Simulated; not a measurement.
# Gaps and decay in SnS2/ZnCl2 stacks

Wanted: band edges and complex bands along the stacking of SnS2/ZnCl2. The crystals are SnS2 1T layers and ZnCl2 1T layers, on a common net of side 3.68 Å (+0.0 % and +2.2 % against typed lattice constants near PBE's). Layer spacings come from each crystal relaxed along the normal on that net, and the joins take the mean spacing. The stacks are then relaxed. The first steps treat the bulk crystals alone.

Calculated with an electronic-structure code; PBE+D3(BJ) DFT, plane waves, PAW files, in the first sound run; inputs show where later runs differ.

Most raw output is cut from this account.

## 1. Starting point

The structure is trigonal, space group P-3m1 (No. 164). The conventional cell has a = 3.680 Å, b = 3.680 Å, c = 5.900 Å, α = 90.00°, β = 90.00°, γ = 120.00°. S has 3 Sn at 2.59 Å nearest. Nearest to Sn lie 6 S at 2.59 Å. Farther neighbours and most contacts between anions are not listed.

Structure file:

```cif
data_structure
_symmetry_space_group_name_H-M 'P-3m1'
_symmetry_Int_Tables_number 164
_cell_length_a 3.6800
_cell_length_b 3.6800
_cell_length_c 5.9000
_cell_angle_alpha 90.000
_cell_angle_beta 90.000
_cell_angle_gamma 120.000
_cell_volume 69.20
loop_
_atom_site_label
_atom_site_type_symbol
_atom_site_symmetry_multiplicity
_atom_site_Wyckoff_symbol
_atom_site_fract_x
_atom_site_fract_y
_atom_site_fract_z
_atom_site_occupancy
S1 S 2 d 0.33333 0.66667 0.74915 1
Sn1 Sn 1 a 0.00000 0.00000 0.00000 1
```

## 2. Relaxing along the normal, strain 0, crystal SnS2 1T layers

The crystal is held to the common net and relaxed along the normal.

Contents of input.yaml:

```yaml
crystal:
  lattice:
    - [3.68, 0.0, 0.0]
    - [-1.84, 3.1869734859, 0.0]
    - [0.0, 0.0, 5.9]
  atoms:
    - { symbol: S, position: [0.3333333333, 0.6666666667, 0.0] }
    - { symbol: Sn, position: [0.0, 0.0, 0.2508474576] }
    - { symbol: S, position: [0.6666666667, 0.3333333333, 0.5016949153] }
kpoints:
  mp_grid: { grid: [8, 8, 4] }
scf:
  occupations: { method: fixed }
  max_iter: 120
hamiltonian:
  xc: pbe
  dispersion: d3bj
output: {}
relax:
  f_tol: 0.01
  max_steps: 40
  cell: { fix: [a, b, angles] }
```

Launch:

```
$ dft run input.yaml --threads 4 --pin off --max-ram 8192MiB --backend cpu --events-out ev --progress --plain --runs-dir out
```

Run time: 2.9 s. Hardware: 4 threads of Intel Xeon 6975P-C (Granite Rapids), shared host; peak memory 0.44 GiB.

Relaxation path:

```csv
step,energy less that of the first step (eV),largest force component (eV/Å),pressure (GPa),volume (Å³)
1,0.0000,0.0291,-0.69,69.20
2,-0.0019,0.0262,-0.30,68.39
3,-0.0024,0.0179,-0.30,67.75
4,-0.0024,0.0002,-0.28,67.93
5*,-0.0021,0.0003,-0.28,67.93
```

Relaxation steps marked * repeat the geometry before them on a plane-wave basis chosen anew for their cell, so energy and pressure can jump there.

The run keeps the 12 symmetry operations that it works with, so distortions that break them were not tested.

```csv
"conventional cell, symmetrised",before,after,change
a (Å),3.680,3.680,-0.0 %
b (Å),3.680,3.680,-0.0 %
c (Å),5.900,5.792,-1.8 %
volume (Å³/atom),23.07,22.64,-1.8 %
```

The atoms that moved most (Å, as changes of fractional coordinates times the final cell):

```csv
atom,dx,dy,dz,length
S3,0.000,0.000,0.022,0.022
S1,0.000,0.000,-0.022,0.022
```

The relaxed structure:

```cif
data_structure
_symmetry_space_group_name_H-M 'P 1'
_symmetry_Int_Tables_number 1
_cell_length_a 3.6800
_cell_length_b 3.6800
_cell_length_c 5.7919
_cell_angle_alpha 90.000
_cell_angle_beta 90.000
_cell_angle_gamma 120.000
_cell_volume 67.93
loop_
_atom_site_label
_atom_site_type_symbol
_atom_site_fract_x
_atom_site_fract_y
_atom_site_fract_z
_atom_site_occupancy
S1 S 0.33333 0.66667 0.99626 1
Sn2 Sn 0.00000 0.00000 0.25085 1
S3 S 0.66667 0.33333 0.50543 1
```

This step gave:

- free energy: -7830.3988 eV
- Fermi energy: 6.668 eV
- pressure: -0.2805 GPa

The relaxation ends with a largest force component of 3.2e-4 eV/Å.

## 3. Band edges, strain 0, crystal SnS2 1T layers

This step: PBE DFT, plane waves, PAW files.

The band edges of this cell are searched, off the mesh as well.

Contents of input.yaml:

```yaml
crystal:
  lattice:
    - [3.68, 0.0, 0.0]
    - [-1.84, 3.1869734859, 0.0]
    - [0.0, 0.0, 5.7918563151]
  atoms:
    - { symbol: S, position: [0.3333333333, 0.6666666667, -0.0037358161] }
    - { symbol: Sn, position: [0.0, 0.0, 0.2508474576] }
    - { symbol: S, position: [0.6666666667, 0.3333333333, 0.5054307314] }
kpoints:
  mp_grid: { grid: [8, 8, 4] }
  band_path: { path: [VBM, CBM], npoints: 24 }
scf:
  occupations: { method: fixed }
  max_iter: 120
hamiltonian:
  xc: pbe
output:
  eigenvalues: true
checkpoint:
  write: SnS2.run
  compress: false
  write_wavefunctions: false
```

The job ended after 2.3 s (4 threads; peak memory 0.38 GiB).

This step gave:

| Property | Result |
| --- | --- |
| free energy | -7829.4175 eV |
| gap on the k-mesh | 1.287 eV |
| gap on path | 1.191 eV, by band count; negative where bands overlap |
| edge places on path | 0, 0.9620 1/A along the path |

Electronic bands along the path, in eV, zero at the Fermi level (highest filled level under fixed occupations); v1 is the highest filled band, c1 the lowest empty one:

```csv
point,v4,v3,v2,v1,c1,c2,c3,c4
VBM,-1.19,-0.58,-0.51,0.01,2.04,3.78,5.04,5.36
halfway,-2.33,-1.60,-0.68,-0.31,2.26,4.72,5.88,6.30
CBM,-2.50,-2.15,-0.89,-0.71,1.20,4.54,6.15,6.42
```

The searched edges give 1.19 eV, under the 1.29 eV of the mesh, which misses an edge.

## 4. Relaxing along the normal, strain 0.0222, crystal ZnCl2 1T layers

This step: PBE+D3(BJ) DFT, plane waves, PAW files.

System of this step: ZnCl2. The structure is trigonal, space group P-3m1 (No. 164). The conventional cell has a = 3.680 Å, b = 3.680 Å, c = 5.900 Å, α = 90.00°, β = 90.00°, γ = 120.00°. Nearest to Cl lie 3 Zn at 2.52 Å. Nearest to Zn lie 6 Cl at 2.52 Å. Farther neighbours and most contacts between anions are not listed.

Contents of input.yaml:

```yaml
crystal:
  lattice:
    - [3.68, 0.0, 0.0]
    - [-1.84, 3.1869734859, 0.0]
    - [0.0, 0.0, 5.9]
  atoms:
    - { symbol: Cl, position: [0.3333333333, 0.6666666667, 0.0] }
    - { symbol: Zn, position: [0.0, 0.0, 0.2288135593] }
    - { symbol: Cl, position: [0.6666666667, 0.3333333333, 0.4576271186] }
kpoints:
  mp_grid: { grid: [8, 8, 4] }
scf:
  occupations: { method: fixed }
  max_iter: 120
hamiltonian:
  xc: pbe
  dispersion: d3bj
output: {}
relax:
  f_tol: 0.01
  max_steps: 40
  cell: { fix: [a, b, angles] }
```

Elapsed: 3.6 s, on 4 threads; peak memory 0.44 GiB; 9.1 s of CPU time.

Relaxation path:

```csv
step,energy less that of the first step (eV),largest force component (eV/Å),pressure (GPa),volume (Å³)
1,0.0000,0.1537,-2.88,69.20
2,-0.0057,0.0228,-2.14,68.41
3,-0.0077,0.0212,-2.05,67.48
4,-0.0083,0.0005,-2.02,66.73
5,-0.0083,0.0001,-2.05,66.87
6*,-0.0077,0.0003,-2.05,66.87
```

Relaxation steps marked * repeat the geometry before them on a plane-wave basis chosen anew for their cell, so energy and pressure can jump there.

Forces are held to the 12 operations that the run works with; a distortion that breaks them can't arise in this run.

```csv
"conventional cell, symmetrised",before,after,change
a (Å),3.680,3.680,-0.0 %
b (Å),3.680,3.680,-0.0 %
c (Å),5.900,5.702,-3.4 %
volume (Å³/atom),23.07,22.29,-3.4 %
```

The atoms that moved most (Å, as changes of fractional coordinates times the final cell):

```csv
atom,dx,dy,dz,length
Cl1,0.000,0.000,-0.018,0.018
Cl3,0.000,0.000,0.018,0.018
```

The relaxed structure:

```xyz
3
Lattice="3.6800 0.0000 0.0000 -1.8400 3.1870 0.0000 0.0000 0.0000 5.7020" Properties=species:S:1:pos:R:3 pbc="T T T"
Cl    0.0000    2.1246   -0.0178
Zn    0.0000    0.0000    1.3047
Cl    1.8400    1.0623    2.6273
```

This step gave:

* free energy: -5481.9121 eV
* Fermi energy: 2.629 eV
* pressure: -2.047 GPa

The relaxation ends with a largest force component of 2.6e-4 eV/Å.

## 5. The bulk crystal and its band edges, strain 0.0222, crystal ZnCl2 1T layers

This step: PBE DFT, plane waves, PAW files.

The band edges of the next crystal.

Contents of input.yaml:

```yaml
crystal:
  lattice:
    - [3.68, 0.0, 0.0]
    - [-1.84, 3.1869734859, 0.0]
    - [0.0, 0.0, 5.7020480038]
  atoms:
    - { symbol: Cl, position: [0.3333333333, 0.6666666667, -0.0031300727] }
    - { symbol: Zn, position: [0.0, 0.0, 0.2288135593] }
    - { symbol: Cl, position: [0.6666666667, 0.3333333333, 0.4607571913] }
kpoints:
  mp_grid: { grid: [8, 8, 4] }
  band_path: { path: [VBM, CBM], npoints: 24 }
scf:
  occupations: { method: fixed }
  max_iter: 120
hamiltonian:
  xc: pbe
output:
  eigenvalues: true
checkpoint:
  write: ZnCl2.run
  compress: false
  write_wavefunctions: false
```

The job ended after 1.8 s (4 threads; peak memory 0.41 GiB).

Numbers from this step:

- free energy: -5481.2387 eV
- gap on the k-mesh: 3.857 eV
- gap on path: 3.857 eV, by band count; negative where bands overlap
- edge places on path: 0, 0 1/A along the path

Levels at VBM (eV): -5.05, -5.05, -5.00, -4.63, -4.63, -3.20, -0.56, -0.56, -0.26, -0.26, 0.00, 3.86, 6.33.

The searched edges give 3.86 eV, as on the mesh.

## 6. Relaxation, stack SnS2 6 / ZnCl2 6, atomic layers of each crystal 6×6

This step: PBE+D3(BJ) DFT, plane waves, PAW files.

System of this step: SnS2 (6) / ZnCl2 (6). The cell holds 12 atoms: 4 S, 2 Sn, 4 Cl and 2 Zn. Its edges and angles: a = 3.680 Å, b = 3.680 Å, c = 22.988 Å, α = 90.0°, β = 90.0°, γ = 120.0°. Regions: 0: SnS2, 6 atoms (4 S and 2 Sn); 1: ZnCl2, 6 atoms (4 Cl and 2 Zn). The structure's axis is c.

The stack is relaxed at a fixed cell, since the spacings at the joins were only estimated. The total length stays as laid.

Contents of input.yaml:

```yaml
crystal:
  lattice:
    - [3.68, 0.0, 0.0]
    - [-1.84, 3.1869734859, 0.0]
    - [0.0, 0.0, 22.9878086378]
  atoms:
    - { symbol: S, position: [0.3333333333, 0.6666666667, 0.0] }
    - { symbol: Sn, position: [0.0, 0.0, 0.0641431189] }
    - { symbol: S, position: [0.6666666667, 0.3333333333, 0.1282862377] }
    - { symbol: S, position: [0.3333333333, 0.6666666667, 0.25195339] }
    - { symbol: Sn, position: [0.0, 0.0, 0.3160965089] }
    - { symbol: S, position: [0.6666666667, 0.3333333333, 0.3802396277] }
    - { symbol: Cl, position: [0.3333333333, 0.6666666667, 0.5085636772] }
    - { symbol: Zn, position: [0.0, 0.0, 0.5660965089] }
    - { symbol: Cl, position: [0.6666666667, 0.3333333333, 0.6236293405] }
    - { symbol: Cl, position: [0.3333333333, 0.6666666667, 0.7566102872] }
    - { symbol: Zn, position: [0.0, 0.0, 0.8141431189] }
    - { symbol: Cl, position: [0.6666666667, 0.3333333333, 0.8716759505] }
kpoints:
  mp_grid: { grid: [8, 8, 2] }
scf:
  occupations: { method: fixed }
  max_iter: 120
hamiltonian:
  xc: pbe
  dispersion: d3bj
output:
  eigenvalues: false
  forces: true
relax:
  f_tol: 0.02
  max_steps: 40
```

Elapsed: 12 s, on 4 threads; peak memory 0.96 GiB; 41 s of CPU time.

Relaxation path:

```csv
step,energy less that of the first step (eV),largest force component (eV/Å)
1,0.0000,0.0354
2,0.0134,0.0629
3,-0.0011,0.0107
```

Relaxation step 2 was tried and not accepted.

The run keeps the 12 symmetry operations that it works with, so distortions that break them were not tested.

The atoms that moved most (Å):

```csv
atom,dx,dy,dz,length
Cl7,0.000,0.000,0.026,0.026
Cl12,0.000,0.000,-0.026,0.026
Zn11,0.000,0.000,-0.022,0.022
Zn8,0.000,0.000,0.022,0.022
Cl9,0.000,0.000,0.020,0.020
Cl10,0.000,0.000,-0.020,0.020
S1,0.000,0.000,0.017,0.017
S6,0.000,0.000,-0.017,0.017
```

Numbers from this step:

```yaml
free_energy: -26624.5926 eV
fermi_energy: 5.139 eV
```

The largest force component on a free atom ends at 0.011 eV/Å.

## 7. Band edges of the superlattice, atomic layers of each crystal 6×6

This step: PBE DFT, plane waves, PAW files.

The band edges of this cell are searched, off the mesh as well. The next step's energy window follows from its gap.

Contents of input.yaml:

```yaml
crystal:
  lattice:
    - [3.68, 0.0, 0.0]
    - [-1.84, 3.1869734859, 0.0]
    - [0.0, 0.0, 22.9878086378]
  atoms:
    - { symbol: S, position: [0.3333333333, 0.6666666667, 0.0007285079] }
    - { symbol: Sn, position: [0.0, 0.0, 0.0647826345] }
    - { symbol: S, position: [0.6666666667, 0.3333333333, 0.1288679184] }
    - { symbol: S, position: [0.3333333333, 0.6666666667, 0.2513717094] }
    - { symbol: Sn, position: [0.0, 0.0, 0.3154569932] }
    - { symbol: S, position: [0.6666666667, 0.3333333333, 0.3795111198] }
    - { symbol: Cl, position: [0.3333333333, 0.6666666667, 0.5096979083] }
    - { symbol: Zn, position: [0.0, 0.0, 0.567074419] }
    - { symbol: Cl, position: [0.6666666667, 0.3333333333, 0.6245082892] }
    - { symbol: Cl, position: [0.3333333333, 0.6666666667, 0.7557313386] }
    - { symbol: Zn, position: [0.0, 0.0, 0.8131652088] }
    - { symbol: Cl, position: [0.6666666667, 0.3333333333, 0.8705417194] }
kpoints:
  mp_grid: { grid: [8, 8, 2] }
  band_path: { path: [VBM, CBM], npoints: 24 }
scf:
  occupations: { method: fixed }
  max_iter: 120
hamiltonian:
  xc: pbe
output:
  eigenvalues: true
  write_potential: true
  write_density: true
  volumetric_format: npy
  elf: true
```

Elapsed: 26 s, on 4 threads; peak memory 0.97 GiB; 100 s of CPU time.

Numbers from this step:

| Property | Result |
| --- | --- |
| free energy | -26621.2993 eV |
| gap on the k-mesh | 1.528 eV |
| gap on path | 1.528 eV, by band count; negative where bands overlap |
| edge places on path | 0, 0.6648 1/A along the path |

Electronic bands along the path, in eV, zero at the Fermi level (highest filled level under fixed occupations); v1 is the highest filled band, c1 the lowest empty one:

```csv
point,v4,v3,v2,v1,c1,c2,c3,c4
VBM,-0.71,-0.53,-0.42,0.00,2.84,2.92,3.83,3.87
halfway,-0.74,-0.44,-0.33,-0.21,1.98,2.24,3.60,3.77
CBM,-0.72,-0.52,-0.47,-0.25,1.53,1.67,3.32,3.39
```

Electrostatic potential energy in the ca plane at fractional y = 0.000, with atoms of Sn and Zn within 0.2 Å of it. With pseudopotentials it is smooth inside the atoms' cores, unlike the true potential.

Ten even steps from '0' (-19 eV) to '9' (11 eV), each cell a mean:
```
26899999997349972689999999850000489999999972
47899999998523424789999999873002789999999986
78899999998764457889999999887667889999999988
88889999988887788888999998888888888999999888
87789999877888888778999998888999888999998888
88789999887888888778999998888898888999999888
78899999988876667889999999888778889999999988
57899999998632236889999999985325789999999987
26899999998437843789999999861000589999999984
25899999997359982689999999840000389999999971
```
Columns run along c (16.0 Å, from fractional 0.10 to 0.79 of the cell; values clipped at the 3rd and 97th percentile), rows up along a (3.7 Å). Atoms in or near the plane, at fractional coordinates: Sn at (0.32, 0.00), Zn at (0.57, 0.00).

Valence density in the ca plane at fractional y = 0.000, with atoms of Sn and Zn within 0.2 Å of it. It is the smooth field of the valence electrons, not physical close to the nuclei.

Values in e/Å³, 6 rows by 16 columns, each cell a mean:
```
 0  6  1  0  0  0  1  6  0  0  0  0  2  6  0  0
 0  1  0  0  0  0  0  1  0  0  0  0  0  0  0  0
 0  0  0  0  0  0  0  0  0  0  0  0  0  0  0  0
 0  0  0  0  0  0  0  0  0  0  0  0  0  0  0  0
 0  1  0  0  0  0  0  1  0  0  0  0  0  1  0  0
 1  9  1  0  0  0  2  9  0  0  0  0  4 12  0  0
```
Columns run along c (16.0 Å, from fractional 0.00 to 0.70 of the cell), rows up along a (3.7 Å). Atoms in or near the plane, at fractional coordinates: Sn at (0.06, 0.00), Sn at (0.32, 0.00), Zn at (0.57, 0.00).

ELF in the ca plane at fractional y = 0.000, with atoms of Sn and Zn within 0.2 Å of it. It is the smooth field of the valence electrons, not physical close to the nuclei.

Ten even steps from '0' (0.00) to '9' (0.76), each cell a mean:
```
00001231002321000000011000110000000011100011
00123332223332100001111111112100000121111112
00356643334566420024552111245530013554211135
01689863235899840047986212589851026897411378
02799973125899950059997312699961027999511489
02699963225899850058997312699961027998511479
01478753234787630036774211367741015776311257
00234433333444210012331111123310002332111123
00012331013321000000111000111000000011100111
00001230002320000000011000110000000011100011
```
Columns run along c (16.0 Å, from fractional 0.19 to 0.89 of the cell), rows up along a (3.7 Å). Atoms in or near the plane, at fractional coordinates: Sn at (0.32, 0.00), Zn at (0.57, 0.00), Zn at (0.81, 0.00).

The searched edges give 1.53 eV, as on the mesh.

## 8. Minibands and complex bands along the stacking, atomic layers of each crystal 6×6, gap between the searched band edges 1.52834 eV

This step: PBE DFT, plane waves, PAW files; complex bands by layer matching along the plane's normal.

The whole cell is now the period, so open channels are minibands and Im kz is the decay through the stack.

input.yaml: that of step 7 with these lines changed.

```diff
@@ -20,3 +20,2 @@
   mp_grid: { grid: [8, 8, 2] }
-  band_path: { path: [VBM, CBM], npoints: 24 }
 scf:
@@ -28,5 +27,6 @@
   eigenvalues: true
-  write_potential: true
-  write_density: true
-  volumetric_format: npy
-  elf: true
+  transmission:
+    leads: [[0, 0]]
+    kpoints: [[0.0, 0.0], [-0.5, 0.0]]
+    e_range: [-1.5, 3.03]
+    de: 0.06
```

Run time: 16 s. Hardware: 4 threads; peak memory 0.89 GiB; 44 s of CPU time.

This step gave:

```yaml
decay_constant_at_the_filling_level_zone_centre: 0.2209 Å⁻¹
decay_constant_at_the_filling_level_slowest_listed_point: 0.2209 Å⁻¹
```

Lower lead, k parallel (0, 0); values up to 0.784 1/Å, a degenerate pair printed once or twice; energies at which all values exceed this have no row. Table of Im kz of the slowest decaying states by energy, zero at the highest filled level on the SCF mesh:

```csv
energy (eV),decay 1 (Å⁻¹),decay 2 (Å⁻¹)
-1.50,0.0466,0.633
-1.38,0.0612,0.640
-1.26,0.0547,0.674
-1.14,0.673,-
-1.02,0.0155,0.657
-0.90,0.0814,0.626
-0.78,0.105,0.573
-0.66,0.116,0.457
-0.54,0.120,0.413
-0.42,0.114,0.490
-0.30,0.0897,0.453
-0.18,0.0238,0.400
-0.06,0.123,0.558
0.00,0.142,0.597
0.06,0.156,0.627
0.18,0.176,0.672
0.30,0.191,0.705
0.42,0.202,0.730
0.54,0.211,0.751
0.66,0.217,0.768
0.84,0.222,-
0.96,0.223,-
1.08,0.223,-
1.20,0.220,-
1.32,0.216,-
1.44,0.209,-
1.56,0.199,-
1.68,0.186,-
1.80,0.168,-
1.92,0.141,-
2.04,0.0919,-
2.16,0.0465,-
2.28,0.0959,-
2.40,0.0996,-
2.52,0.0838,-
2.64,0.0223,-
2.76,0.0108,0.771
2.88,0.0575,0.748
3.00,0.0297,0.723
```

Lower lead, k parallel (-0.5, 0); values up to 0.784 1/Å, a degenerate pair printed once or twice; energies at which all values exceed this have no row. Table of Im kz of the slowest decaying states by energy, zero at the highest filled level on the SCF mesh:

```csv
energy (eV),decay 1 (Å⁻¹),decay 2 (Å⁻¹),decay 3 (Å⁻¹),decay 4 (Å⁻¹)
-1.380,0.129,0.142,0.214,-
-1.200,0.217,0.294,-,-
-1.020,0.230,0.337,-,-
-0.780,0.177,0.234,0.347,-
-0.600,0.162,0.255,0.319,-
-0.420,0.245,0.261,-,-
-0.180,0.292,0.320,-,-
0.000,0.310,0.411,-,-
0.180,0.322,0.459,-,-
0.420,0.332,0.502,-,-
0.600,0.334,0.526,-,-
0.780,0.333,0.545,-,-
1.020,0.324,0.565,-,-
1.200,0.311,0.577,-,-
1.380,0.285,0.586,-,-
1.620,0.174,0.295,0.596,-
1.800,0.28,0.602,-,-
1.980,0.306,0.606,-,-
2.220,0.321,0.609,-,-
2.400,0.325,0.610,0.760,-
2.580,0.325,0.610,0.733,-
2.820,0.317,0.608,0.695,-
3.000,0.286,0.321,0.606,0.664
```

At the listed wavevectors the last open channel is at -0.72 eV and the next at +2.10 eV on the grid, wider than the gap, since narrow bands can fall between grid energies. At +0.78 eV, the grid energy nearest the filling level (the middle of the gap on the SCF mesh), the slowest state at the listed wavevectors decays with κ = 0.221 Å⁻¹, its amplitude falling by e over 4.5 Å.

(Continued in part 2 of 2.)

[Logs are printed without paths, hosts, clocks, repeated set-up lines and the standing remarks that a program may print on its own settings, such as how far it seeks lower states.]

[Hosts, paths, dates, database ids (printed as entryN), source tags and the programs' standing remarks are cut or masked in the printed files.]
